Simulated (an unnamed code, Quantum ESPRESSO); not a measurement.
# 1T-PdTe2, 1 layer: the energy at a withheld member of a series

**Set-up.** Quantum ESPRESSO 7.5, PBE, GBRV ultrasoft. Cell and atoms are first relaxed; each strained cell is then held and the atoms relax in it. A periodic run with 15 Å of vacuum in the starting cell gives the vacuum levels, and bands follow along a path. The series steps biaxial strain. Energies count from the lowest.

| biaxial strain | energy (eV) |
| --- | --- |
| -4 % | 0.0739 |
| -3 % | 0.0468 |
| -2 % | 0.0233 |
| -1 % | 0.0065 |
| 0 % | 0.0000 |
| 1 % | 0.0044 |
| 2 % | 0.0193 |
| 3 % | 0.0441 |

One more run was made and is withheld. What is the energy at 4 %?

**Worked estimate.** The rows at 2 % and 3 % give a slope of (0.0441 − (0.0193))/(3 − (2)) = 0.0248, so a straight line gives 0.0689 eV. A parabola through these and the row at 1 % gives 0.0788 eV.

What the calculation gave: 0.0783 eV. The line misses by −0.0094 and the parabola by +0.0005 eV. The parabola does better.

**Limits.** Semilocal gaps are too small; the 1×1 cell can't ripple over many cells under compression as a free sheet would. No spin-orbit coupling.

Wall times in the study that this comes from, which may hold more runs than are used here (PBE, Te2Pd, 3 atoms), all on 4 MPI ranks of Arm Neoverse V1, shared host:

| program | run | k-mesh | cutoff | runs | wall time |
| --- | --- | --- | --- | --- | --- |
| Quantum ESPRESSO's pw.x | relaxation of atoms | 12×12×1 | 50 Ry | 9 | 28 s to 2.1 min each |
| Quantum ESPRESSO's pw.x | SCF | 12×12×1 | 40 Ry | 9 | 14 to 17 s each |
| Quantum ESPRESSO's pp.x | post-processing | – | – | 9 | 0.97 to 1 s each |
| Quantum ESPRESSO's pw.x | bands at fixed density | – | 40 Ry | 9 | 17 to 20 s each |

Each time is that of one step. Some steps read the files of earlier runs, which need not all be listed here.
